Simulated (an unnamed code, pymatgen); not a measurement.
# NaCu, a series: strain component yy

Space group Pnma (no. 62), a = 7.7058 Å, b = 3.9976 Å, c = 5.6289 Å.

| site | atom | x | y | z |
| --- | --- | --- | --- | --- |
| 4c | Cu | 0.4725 | 3/4 | 0.5957 |
| 4c | Na | 0.3255 | 3/4 | 0.1073 |

A made-up structure: cell and coordinates come from a PBEsol relaxation of a made-up starting structure.

The pattern is calculated, not measured: kinematic powder X-ray diffraction, neutral independent atoms without anomalous dispersion, Lorentz-polarisation factor of an unpolarised beam without monochromator (pymatgen; isotropic B of 0.44 Å² (Cu) and 0.59 Å² (Na)).

Radiation: Mo Kα (mean) X-rays, λ = 0.71073 Å; lines of intensity 0.1 or more. The frame has x along a, y in the ab plane and z along c*. The series: strain component yy, fractional coordinates held.

Lines within 0.002° are merged and each list is scaled to its strongest, cut at its first lines and, in the strained lists, at 1. Unstrained pattern:

| 2θ (°) | d (Å) | I | hkl |
| --- | --- | --- | --- |
| 8.968 | 4.5453 | 100.0 | 101 |
| 10.584 | 3.8529 | 38.9 | 200 |
| 12.519 | 3.2593 | 11.4 | 011 |
| 13.598 | 3.0018 | 1.7 | 111 |
| 14.508 | 2.8144 | 6.3 | 002 |
| 14.719 | 2.7742 | 24.7 | 210 |
| 15.451 | 2.6436 | 12.1 | 102 |
| 16.421 | 2.4884 | 41.2 | 211 |
| 17.494 | 2.3368 | 38.5 | 301 |
| 17.992 | 2.2727 | 3.1 | 202 |
| 18.548 | 2.2051 | 77.3 | 112 |

Strain -0.01: cell a = 7.7058 Å, b = 3.9577 Å, c = 5.6289 Å, α = 90.00°, β = 90.00°, γ = 90.00°; space group Pnma.

```tsv
2θ (°)	I	hkl
8.968	100.0	101
10.584	38.9	200
12.604	11.2	011
13.676	1.7	111
14.508	6.3	002
14.792	24.4	210
15.451	12.1	102
16.486	40.7	211
17.494	38.5	301
17.992	3.1	202
18.606	76.6	112
```

Strain -0.03: cell a = 7.7058 Å, b = 3.8777 Å, c = 5.6289 Å, α = 90.00°, β = 90.00°, γ = 90.00°; space group Pnma.

```tsv
2θ (°)	I	hkl
8.968	100.0	101
10.584	38.9	200
12.779	10.8	011
13.837	1.6	111
14.508	6.3	002
14.942	23.8	210
15.451	12.1	102
16.621	39.8	211
17.494	38.5	301
17.992	3.1	202
18.726	75.2	112
```

At strain -0.03, 101 at 8.968° hardly moves; 112 at 18.548° moves to 18.726°; 211 at 16.421° moves to 16.621°; 200 at 10.584° hardly moves. The space group is kept, so lines move without splitting. A line shifts by Δ(2θ) = −2 tan θ Δd/d, more at high angle for equal Δd/d.

Wall times in the study that this comes from, which may hold more runs than are used here (NaCu), all on 4 threads of AMD EPYC 7B13 (Zen 3), shared host:

| program | run | level | atoms | k-mesh | cutoff | runs | wall time |
| --- | --- | --- | --- | --- | --- | --- | --- |
| pymatgen | X-ray powder pattern | – | – | – | – | 3 | 1.4 to 1.6 s each |
| unnamed code | cell relaxation | PBEsol, spin-polarised | 8 | 4×7×4 | 420 eV | 1 | 2.5 min |

[Logs are printed without paths, hosts, clocks, repeated set-up lines and the standing remarks that a program may print on its own settings, such as how far it seeks lower states.]

[A formula made up here can match a known compound.]
